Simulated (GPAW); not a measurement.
Computed results, one entry a study.

```
! title: Screening of a field by Mo2CO2 MXene monolayer
! method: GPAW, PAW setups; slab in vacuum (and 2 further levels or steps)
! program: GPAW 26.7.0
! settings of one run: mode pw, cutoff 500 eV, PBE, k mesh (12, 12), fermi-dirac smearing, smearing width 0.05 eV, nbands 160, dipole on, probe 6.8 Å, vac 9 Å
! cost: 10 runs, 41 min in all on 1 thread of Arm Neoverse V1, shared host (the runs of this entry)
! notes: This run has no spin polarisation, although Mo can carry a moment. The layer’s cell and atoms come from the relaxation; spin-orbit coupling and temperature are left out.
! work function, upper and lower face: 6.357 and 6.344 eV
! dipole along the normal: -5.4e-4 e Å
! induced dipole per field: 0.249 e Å per V/Å
! out-of-plane polarisability per area, α/(ε0 A): 5.51 Å
CELL_PARAMETERS angstrom
3.07202 0.00000 0.00000
-1.53601 2.66044 0.00000
0.00000 0.00000 22.50020
ATOMIC_POSITIONS crystal
O 0.33333 0.66667 0.40000
Mo 0.66667 0.33333 0.45002
C 0.00000 0.00000 0.50000
Mo 0.33333 0.66667 0.54998
O 0.66667 0.33333 0.60000
```

[Logs are printed without paths, hosts, clocks, repeated set-up lines and the standing remarks that a program may print on its own settings, such as how far it seeks lower states.]

[Hosts, paths, dates, database ids (printed as entryN), source tags and the programs' standing remarks are cut or masked in the printed files.]
